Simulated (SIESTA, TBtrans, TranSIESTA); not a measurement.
# Green-function transport: 4 layers of Pd in Ag(100), on the host's in-plane sites (relaxed at zero bias, lead layers held), part 4 of 4

Which level of theory is enough for the transmission of 4 layers of Pd in Ag(100), on the host's in-plane sites (relaxed at zero bias, lead layers held)? The current runs along the third cell vector; the first and last atoms are layers of the leads.

SIESTA 5.4.2, TranSIESTA 5.4.2 and TBtrans 5.4.2; PBE, numerical atomic orbitals (DZP), PseudoDojo norm-conserving files converted to PSML; other levels are named step by step (the session's first sound run).

So far, conductance (G₀): step 5 (T(E) at 0 V, case PBE, DZP) 0.557; step 7 (case periodic cell) 0.557. Also open channels of the lead: step 5 0.904.

In doubt: a PseudoDojo file used here is known to give poor structures and forces (steps 10, 11, 12, 13), which bears on pressures, cells, forces and phonons.

### 9. Transmission at zero bias, case functional LDA

This step: LDA, numerical atomic orbitals (DZP), PseudoDojo norm-conserving files converted to PSML; open system by non-equilibrium Green functions (TBtrans 5.4.2).

TBT.fdf reads:

```
TS.Voltage 0 eV
%block TBT.k
  18 0 0 0.0
  0 18 0 0.0
  0 0 1 0.0
%endblock TBT.k
%block TBT.Contour.line
  from -1.02 eV to 1.02 eV
  delta 0.04 eV
  method mid-rule
%endblock TBT.Contour.line
TBT.T.Bulk true
TBT.DOS.Gf true
TBT.T.Eig 0
TBT.Elecs.Eta 0.0001 eV
%include DEV.fdf
```

Run with:

```
$ OMP_NUM_THREADS=1 mpirun -n 4 tbtrans TBT.fdf > lda.tbt0.out
```

The log of the run:

```text
[set-up: chosen lines alone; mixer, timer, moment and ruler lines and repeats of a warning are left out throughout]
                           *  WELCOME TO TBtrans  *
reinit: Reading from file TBT.fdf
reinit: System Label: DEV
tbt: Number of transport k-points = 164
tbt: Electronic temperature (reference)             =  300.0000 K
tbt: No applied bias
tbt:           >> Electrodes <<
tbt: >> Left
tbt:   Chemical shift                               =    0.000000 eV
tbt:   Electronic temperature                       =  300.000000 K
[...]
tbt:   Chemical shift                               =    0.000000 eV
tbt:   Electronic temperature                       =  300.000000 K
tbt:   Electrode self-energy imaginary Eta          =  0.1000E-03 eV
ts:              >> TBtrans contour <<
 Left principal cell is perfect!
 Right principal cell is perfect!
Region (8): [A]-device
  [ 5 -- 12 ]
  [ 1 -- 4 ]
  [ 5 -- 8 ]
  [ 13 -- 16 ]
  [ 9 -- 12 ]
Region (3): [TRI] device region
tbt: [memory] sum of electrode and sparse: 5.715 MB
tbt: Estimated file size of DEV.TBT.nc: 9.805 MB
[...]
Currents (ensure entire Fermi function window):
Left -> Right, V [V] / I [A]:  0.00000     V /  0.00000     A
Left -> Right, V [V] / P [W]:  0.00000     V /  0.00000     W
```

Wall time 1.8 min (4 MPI ranks of Arm Neoverse V1, shared host); peak memory 0.23 GiB.

One spin. The transmission by energy, zero at the Fermi level:

energy (eV), transmission and a bar from the least value:
```
   -1.000      0.396 
   -0.960      0.408 #
   -0.880      0.429 ###
   -0.840      0.464 #####
   -0.800      0.438 ###
   -0.720      0.466 ######
   -0.680      0.487 #######
   -0.640      0.474 ######
   -0.560      0.562 #############
   -0.520      0.595 ################
   -0.440      0.630 ###################
   -0.400      0.654 ####################
   -0.360      0.631 ###################
   -0.320      0.664 #####################
   -0.280      0.605 #################
   -0.240      0.571 ##############
   -0.200      0.551 ############
   -0.120      0.591 ################
   -0.080      0.581 ###############
   -0.040      0.578 ##############
    0.000      0.527 ##########
    0.040      0.584 ###############
    0.080      0.615 #################
    0.120      0.620 ##################
    0.200      0.660 #####################
    0.240      0.674 ######################
    0.280      0.683 #######################
    0.360      0.701 ########################
    0.400      0.707 #########################
    0.440      0.712 #########################
    0.520      0.722 ##########################
    0.560      0.727 ##########################
    0.640      0.725 ##########################
    0.680      0.724 ##########################
    0.720      0.726 ##########################
    0.800      0.722 ##########################
    0.840      0.728 ##########################
    0.880      0.737 ###########################
    0.960      0.766 #############################
    1.000      0.774 ##############################
```

The conductance is 0.565 G0, 1.4 % over that of the case PBE, DZP. Per area that is a resistance of 0.00197 Ω µm², or 0.742 fΩ m² once the contact resistance of the lead's 0.9070 channels (thermal mean) is taken off.

### 10. Self-consistent junction, 0 V, case energy shift 0.02 Ry

This step: PBE, numerical atomic orbitals (DZP), PseudoDojo norm-conserving files converted to PSML; open system by non-equilibrium Green functions (TranSIESTA 5.4.2).

Changed here: energy shift 0.02 Ry. The energy shift sets how far the orbitals reach: a smaller one gives longer tails, which matter for tunnelling. The electrode was run again at this level first.

DEV.fdf reads:

```
SystemLabel DEV
NumberOfAtoms 16
NumberOfSpecies 2
%block ChemicalSpeciesLabel
  1 47 Ag
  2 46 Pd
%endblock ChemicalSpeciesLabel
LatticeConstant 1.0 Ang
%block LatticeVectors
  2.934493 0.000000 0.000000
  0.000000 2.934493 0.000000
  0.000000 0.000000 32.002684
%endblock LatticeVectors
AtomicCoordinatesFormat Ang
%block AtomicCoordinatesAndAtomicSpecies
  0.000000 0.000000 1.037500 1
  1.467247 1.467247 3.112500 1
  0.000000 0.000000 5.187500 1
  1.467247 1.467247 7.262500 1
  -0.000001 -0.000001 9.333369 1
  1.467247 1.467246 11.371735 1
  0.000001 0.000001 13.266645 2
  1.467246 1.467246 15.092366 2
  0.000000 0.000000 16.910315 2
  1.467245 1.467245 18.736032 2
  -0.000088 -0.000088 20.631136 1
  1.467246 1.467246 22.669323 1
  0.000000 0.000000 24.740184 1
  1.467247 1.467247 26.815184 1
  0.000000 0.000000 28.890184 1
  1.467247 1.467247 30.965184 1
%endblock AtomicCoordinatesAndAtomicSpecies
XC.Functional GGA
XC.Authors PBE
PAO.BasisSize DZP
PAO.EnergyShift 0.02 Ry
PAO.SplitNorm 0.15
Mesh.Cutoff 300 Ry
ElectronicTemperature 300 K
Spin non-polarized
MaxSCFIterations 200
SCF.MustConverge true
SCF.DM.Tolerance 0.002
SCF.H.Tolerance 0.03 eV
TS.SCF.DM.Tolerance 0.0001
TS.SCF.H.Tolerance 2.205e-04 Ry
SCF.Mixer.Method Pulay
SCF.Mixer.Weight 0.05
SCF.Mixer.History 10
WriteMullikenPop 1
%block kgrid.MonkhorstPack
  10 0 0 0.0
  0 10 0 0.0
  0 0 2 0.0
%endblock kgrid.MonkhorstPack
%block TS.Elecs
  Left
  Right
%endblock TS.Elecs
%block TS.Elec.Left
  HS ELEC.TSHS
  DM-init bulk
  chemical-potential Left
  semi-inf-direction -A3
  electrode-position 1
  bulk true
  Eta 0.0001 eV
  Out-of-core true
  tbt.Out-of-core false
%endblock TS.Elec.Left
%block TS.Elec.Right
  HS ELEC.TSHS
  DM-init bulk
  chemical-potential Right
  semi-inf-direction +A3
  electrode-position end -1
  bulk true
  Eta 0.0001 eV
  Out-of-core true
  tbt.Out-of-core false
%endblock TS.Elec.Right
%block TS.ChemPots
  Left
  Right
%endblock TS.ChemPots
%block TS.ChemPot.Left
  mu V/2
  contour.eq
    begin
      C-Left
      T-Left
    end
%endblock TS.ChemPot.Left
%block TS.Contour.C-Left
  part circle
  from -110.0 eV + V/2 to -10 kT + V/2
  points 40
  method g-legendre
%endblock TS.Contour.C-Left
%block TS.Contour.T-Left
  part tail
  from prev to inf
  points 10
  method g-fermi
%endblock TS.Contour.T-Left
%block TS.ChemPot.Right
  mu -V/2
  contour.eq
    begin
      C-Right
      T-Right
    end
%endblock TS.ChemPot.Right
%block TS.Contour.C-Right
  part circle
  from -110.0 eV - V/2 to -10 kT - V/2
  points 40
  method g-legendre
%endblock TS.Contour.C-Right
%block TS.Contour.T-Right
  part tail
  from prev to inf
  points 10
  method g-fermi
%endblock TS.Contour.T-Right
TS.Elecs.Neglect.Principal true
TS.Contours.Eq.Pole 2.5 eV
%block TS.Contours.nEq
  neq
%endblock TS.Contours.nEq
%block TS.Contour.nEq.neq
  part line
  from -|V|/2 - 5 kT to |V|/2 + 5 kT
  delta 0.02 eV
  method mid-rule
%endblock TS.Contour.nEq.neq
Diag.ParallelOverK true
SaveElectrostaticPotential true
DM.UseSaveDM true
SolutionMethod transiesta
TS.Voltage 0 eV
TS.SCF.dQ.Converge false
TS.Contours.nEq.Eta 0.005 eV
```

Run with:

```
$ OMP_NUM_THREADS=1 mpirun -n 4 siesta DEV.fdf > short.scf0.out
```

The log of the run:

```text
[...]
initatomlists: Number of atoms, orbitals, and projectors:     16   304   288
siesta: k-grid: Number of k-points = 116
ts: Voltage                                         =    0.0000 Volts
Attempting to read DM, EDM from TSDE file... Failed...
Attempting to read DM from file... Failed...
InitMesh: MESH = 32 x 32 x 360 = 368640
[...]
iscf     Eharris(eV)        E_KS(eV)     FreeEng(eV)     dDmax    Ef(eV) dHmax(eV)
[...]
ts-scf:   14   -76443.863588   -76443.868859   -76443.868859  0.000094 -2.049134  0.100123
[...]
ts-scf:   16   -76443.870974   -76443.871343   -76443.871343  0.000002 -2.049134  0.003366
ts-q:   147.648    75.644     0.354    75.644     0.354  0.152E-02
ts-scf:   17   -76443.870870   -76443.871109   -76443.871109  0.000006 -2.049134  0.002034
[...]
SCF Convergence by DM+H criterion
max |DM_out - DM_in|         :     0.0000059559
max |H_out - H_in|      (eV) :     0.0020344140
     Q(TS) - Q(dev)          :     0.0015235352
SCF cycle converged after 17 iterations
Total charge                  [Q]  :    300.00152
Excess charge                [dQ]  :  1.52354E-03
siesta:         Total =  -65332.460210
siesta:         Fermi =      -2.049134
Job completed
```

The job ended after 3.9 min (4 MPI ranks; peak memory 0.93 GiB).

The open region is not held to a fixed charge; it ends 0.0015 electron over neutrality, which is small. The largest force on an atom between the electrode layers and over 3 Å from them is 0.45 eV/Å.

### 11. Transmission at zero bias, case energy shift 0.02 Ry

This step: PBE, numerical atomic orbitals (DZP), PseudoDojo norm-conserving files converted to PSML; open system by non-equilibrium Green functions (TBtrans 5.4.2).

TBT.fdf is that of step 9.

Run with:

```
$ OMP_NUM_THREADS=1 mpirun -n 4 tbtrans TBT.fdf > short.tbt0.out
```

The log of the run:

```text
[set-up: chosen lines alone; mixer, timer, moment and ruler lines and repeats of a warning are left out throughout]
                           *  WELCOME TO TBtrans  *
reinit: Reading from file TBT.fdf
reinit: System Label: DEV
tbt: Number of transport k-points = 164
tbt: Electronic temperature (reference)             =  300.0000 K
tbt: No applied bias
tbt:           >> Electrodes <<
tbt: >> Left
tbt:   Chemical shift                               =    0.000000 eV
tbt:   Electronic temperature                       =  300.000000 K
[...]
tbt:   Chemical shift                               =    0.000000 eV
tbt:   Electronic temperature                       =  300.000000 K
tbt:   Electrode self-energy imaginary Eta          =  0.1000E-03 eV
ts:              >> TBtrans contour <<
 Left principal cell is perfect!
 Right principal cell is perfect!
Region (8): [A]-device
  [ 5 -- 12 ]
  [ 1 -- 4 ]
  [ 5 -- 8 ]
  [ 13 -- 16 ]
  [ 9 -- 12 ]
Region (3): [TRI] device region
tbt: [memory] sum of electrode and sparse: 4.874 MB
tbt: Estimated file size of DEV.TBT.nc: 9.804 MB
[...]
Currents (ensure entire Fermi function window):
Left -> Right, V [V] / I [A]:  0.00000     V /  0.00000     A
Left -> Right, V [V] / P [W]:  0.00000     V /  0.00000     W
```

The job ended after 1.8 min (4 MPI ranks; peak memory 0.23 GiB).

One spin. Table of transmission by energy, zero at the Fermi level:

| energy (eV) | transmission |
| --- | --- |
| -1.000 | 0.404 |
| -0.920 | 0.402 |
| -0.800 | 0.426 |
| -0.720 | 0.469 |
| -0.600 | 0.503 |
| -0.520 | 0.594 |
| -0.440 | 0.622 |
| -0.320 | 0.663 |
| -0.240 | 0.545 |
| -0.160 | 0.538 |
| -0.120 | 0.589 |
| -0.040 | 0.580 |
| 0.000 | 0.519 |
| 0.040 | 0.581 |
| 0.160 | 0.623 |
| 0.240 | 0.671 |
| 0.320 | 0.693 |
| 0.440 | 0.712 |
| 0.520 | 0.722 |
| 0.600 | 0.730 |
| 0.720 | 0.714 |
| 0.800 | 0.721 |
| 0.920 | 0.749 |
| 1.000 | 0.766 |

The conductance is 0.561 G0, 0.68 % over that of the case PBE, DZP. Per area that is a resistance of 0.00198 Ω µm², or 0.755 fΩ m² once the contact resistance of the lead's 0.9065 channels (thermal mean) is taken off.

### 12. Self-consistent junction, 0 V, case two zetas on s and p semicore shells

This step: PBE, numerical atomic orbitals (DZP), PseudoDojo norm-conserving files converted to PSML; open system by non-equilibrium Green functions (TranSIESTA 5.4.2).

Changed here: two zetas on s and p semicore shells. A second zeta on the semicore shells lowers the energy and can shift d bands. The electrode was run again at this level first.

Changes to DEV.fdf since step 10:

```diff
@@ -35,3 +35,3 @@
 PAO.BasisSize DZP
-PAO.EnergyShift 0.02 Ry
+PAO.EnergyShift 0.01 Ry
 PAO.SplitNorm 0.15
@@ -50,2 +50,22 @@
 WriteMullikenPop 1
+%block PAO.Basis
+Ag 4
+  n=4 0 2
+    0.0 0.0
+  n=5 0 2 P 1
+    0.0 0.0
+  n=4 1 2
+    0.0 0.0
+  n=4 2 2
+    0.0 0.0
+Pd 4
+  n=4 0 2
+    0.0 0.0
+  n=5 0 2 P 1
+    0.0 0.0
+  n=4 1 2
+    0.0 0.0
+  n=4 2 2
+    0.0 0.0
+%endblock PAO.Basis
 %block kgrid.MonkhorstPack
```

Run with:

```
$ OMP_NUM_THREADS=1 mpirun -n 4 siesta DEV.fdf > semicore.scf0.out
```

The log of the run:

```text
[...]
initatomlists: Number of atoms, orbitals, and projectors:     16   368   288
siesta: k-grid: Number of k-points = 116
ts: Voltage                                         =    0.0000 Volts
Attempting to read DM, EDM from TSDE file... Failed...
Attempting to read DM from file... Failed...
InitMesh: MESH = 32 x 32 x 360 = 368640
[...]
iscf     Eharris(eV)        E_KS(eV)     FreeEng(eV)     dDmax    Ef(eV) dHmax(eV)
[...]
ts-scf:   25   -76487.440293   -76487.485608   -76487.485608  0.000598 -2.756365  0.001066
[...]
ts-scf:   27   -76487.481783   -76487.485394   -76487.485394  0.000131 -2.756365  0.008756
ts-q:   147.845    75.852     0.152    75.852     0.152 -0.218E-03
ts-scf:   28   -76487.496009   -76487.490720   -76487.490720  0.000048 -2.756365  0.001985
[...]
SCF Convergence by DM+H criterion
max |DM_out - DM_in|         :     0.0000482183
max |H_out - H_in|      (eV) :     0.0019853307
     Q(TS) - Q(dev)          :    -0.0002179553
SCF cycle converged after 28 iterations
Total charge                  [Q]  :    299.99978
Excess charge                [dQ]  : -2.17955E-04
siesta:         Total =  -65352.162283
siesta:         Fermi =      -2.756365
Job completed
```

The job ended after 8.5 min (4 MPI ranks; peak memory 1.1 GiB).

The open region is not held to a fixed charge; it ends 2.2e-4 electron under neutrality, which is small.

### 13. Transmission at zero bias, case two zetas on s and p semicore shells

This step: PBE, numerical atomic orbitals (DZP), PseudoDojo norm-conserving files converted to PSML; open system by non-equilibrium Green functions (TBtrans 5.4.2).

TBT.fdf is that of step 11.

Run with:

```
$ OMP_NUM_THREADS=1 mpirun -n 4 tbtrans TBT.fdf > semicore.tbt0.out
```

The log of the run:

```text
[set-up: chosen lines alone; mixer, timer, moment and ruler lines and repeats of a warning are left out throughout]
                           *  WELCOME TO TBtrans  *
reinit: Reading from file TBT.fdf
reinit: System Label: DEV
tbt: Number of transport k-points = 164
tbt: Electronic temperature (reference)             =  300.0000 K
tbt: No applied bias
tbt:           >> Electrodes <<
tbt: >> Left
tbt:   Chemical shift                               =    0.000000 eV
tbt:   Electronic temperature                       =  300.000000 K
[...]
tbt:   Electronic temperature                       =  300.000000 K
tbt:   Electrode self-energy imaginary Eta          =  0.1000E-03 eV
ts:              >> TBtrans contour <<
 Left principal cell is perfect!
 Right principal cell is perfect!
Region (8): [A]-device
  [ 5 -- 12 ]
  [ 1 -- 4 ]
  [ 5 -- 8 ]
  [ 13 -- 16 ]
  [ 9 -- 12 ]
Region (3): [TRI] device region
tbt: [memory] sum of electrode and sparse: 6.697 MB
tbt: Estimated file size of DEV.TBT.nc: 11.848 MB
[...]
Currents (ensure entire Fermi function window):
Left -> Right, V [V] / I [A]:  0.00000     V /  0.00000     A
Left -> Right, V [V] / P [W]:  0.00000     V /  0.00000     W
```

Elapsed: 3 min, on 4 MPI ranks; peak memory 0.24 GiB.

One spin. Transmission against energy, zero at the Fermi level:

energy (eV), transmission and a bar from the least value:
```
   -1.000      0.409 
   -0.920      0.413 
   -0.800      0.433 ##
   -0.720      0.465 #####
   -0.600      0.508 ########
   -0.520      0.596 ################
   -0.440      0.621 ##################
   -0.320      0.642 ###################
   -0.240      0.548 ############
   -0.160      0.532 ##########
   -0.120      0.591 ###############
   -0.040      0.579 ##############
    0.000      0.523 #########
    0.040      0.586 ###############
    0.160      0.625 ##################
    0.240      0.671 ######################
    0.320      0.691 #######################
    0.440      0.711 #########################
    0.520      0.720 ##########################
    0.600      0.729 ###########################
    0.720      0.722 ##########################
    0.800      0.719 ##########################
    0.920      0.745 ############################
    1.000      0.770 ##############################
```

The conductance is 0.563 G0, 1.1 % over that of the case PBE, DZP. Per area that is a resistance of 0.00197 Ω µm², or 0.747 fΩ m² once the contact resistance of the lead's 0.9065 channels (thermal mean) is taken off.

### 14. The ladder of levels

This step: transmission of one junction over levels of basis, functional and code, with cost (SIESTA post-processed).

The levels are set side by side. They share one geometry, unless a row names other leads, so they differ by the settings that each row names.

Times from shared hosts. Ladder, by row:

| level | program | T at E_F, sum over listed spins | conductance (G0) | r.m.s. of T(E) from the first row | core-minutes, all zero-bias steps |
| --- | --- | --- | --- | --- | --- |
| PBE, DZP | TBtrans | 0.5185 | 0.5572 | 0 | 24.93 |
| periodic cell | TBtrans | 0.5185 | 0.5573 | 0.001646 | 16.62 |
| functional LDA | TBtrans | 0.5267 | 0.5648 | 0.01194 | 28.88 |
| energy shift 0.02 Ry | TBtrans | 0.5188 | 0.561 | 0.01062 | 23.66 |
| two zetas on s and p semicore shells | TBtrans | 0.5228 | 0.5634 | 0.01023 | 47.48 |

1e-10 stands for smaller values and for energies where a level's lead has no channel. Transmission against energy, zero at the Fermi level:

| energy (eV) | PBE, DZP | periodic cell | functional LDA | energy shift 0.02 Ry | two zetas on s and p semicore shells |
| --- | --- | --- | --- | --- | --- |
| -1.000 | 0.411 | 0.412 | 0.396 | 0.404 | 0.409 |
| -0.840 | 0.455 | 0.458 | 0.464 | 0.444 | 0.457 |
| -0.720 | 0.468 | 0.468 | 0.466 | 0.469 | 0.465 |
| -0.560 | 0.568 | 0.571 | 0.562 | 0.553 | 0.565 |
| -0.440 | 0.620 | 0.621 | 0.630 | 0.622 | 0.621 |
| -0.320 | 0.663 | 0.663 | 0.664 | 0.663 | 0.642 |
| -0.280 | 0.599 | 0.599 | 0.605 | 0.592 | 0.599 |
| -0.160 | 0.527 | 0.528 | 0.532 | 0.538 | 0.532 |
| -0.120 | 0.584 | 0.583 | 0.591 | 0.589 | 0.591 |
| 0.000 | 0.518 | 0.518 | 0.527 | 0.519 | 0.523 |
| 0.160 | 0.591 | 0.591 | 0.628 | 0.623 | 0.625 |
| 0.280 | 0.671 | 0.671 | 0.683 | 0.682 | 0.681 |
| 0.440 | 0.702 | 0.703 | 0.712 | 0.712 | 0.711 |
| 0.560 | 0.717 | 0.717 | 0.727 | 0.727 | 0.725 |
| 0.720 | 0.713 | 0.716 | 0.726 | 0.714 | 0.722 |
| 0.840 | 0.717 | 0.717 | 0.728 | 0.734 | 0.725 |
| 1.000 | 0.761 | 0.761 | 0.774 | 0.766 | 0.770 |

### 15. Results

```json
{
  "conductance, PBE, DZP": "0.557 G₀",
  "conductance, periodic cell": "0.557 G₀",
  "conductance, functional LDA": "0.565 G₀",
  "conductance, energy shift 0.02 Ry": "0.561 G₀",
  "conductance, two zetas on s and p semicore shells": "0.563 G₀",
  "largest force component left on a free atom in the relaxation shown, at its settings": "0.0218 eV/Å"
}
```

In words: The conductance is 0.557 G0 by PBE, DZP and spans 0.557 (PBE, DZP) to 0.565 G0 (functional LDA) over the 5 levels of the ladder counted here; side tests aren't counted. So the choice hardly matters here. In the case PBE, DZP the junction passes 61 % of what the lead's channels allow. Among rungs that give a conductance the cost spans 17 to 47 core-minutes on shared hosts, where costs within about 30 % count as alike and the number of cycles enters too; among the ladder's rungs the cheapest within 10 % of the conductance by PBE, DZP is periodic cell, a match at the Fermi level that need not hold over the whole curve. In the case energy shift 0.02 Ry T(E) doesn't run one way near the Fermi level; it lies from 0.52 to 0.61 within 0.08 eV. The transverse mesh and the energy step were not refined, so the conductance is not shown to be converged. TranSIESTA warns that the electrodes have fewer than the 20 k-points along the current that it recommends. The film keeps the host's in-plane lattice and layer stacking, a strained phase that need not be stable. Of the session's 20 records, 7 are not shown: repeated electrode runs and relaxations, cycles of the same form as earlier ones, some side tests of settings, or summaries that rest on unsound runs.

[Logs are printed without paths, hosts, clocks, repeated set-up lines and the standing remarks that a program may print on its own settings, such as how far it seeks lower states.]

[Hosts, paths, dates, database ids (printed as entryN), source tags and the programs' standing remarks are cut or masked in the printed files.]

[The hand estimate by Mott's formula is printed only where it lies within 25 % of the full integral.]
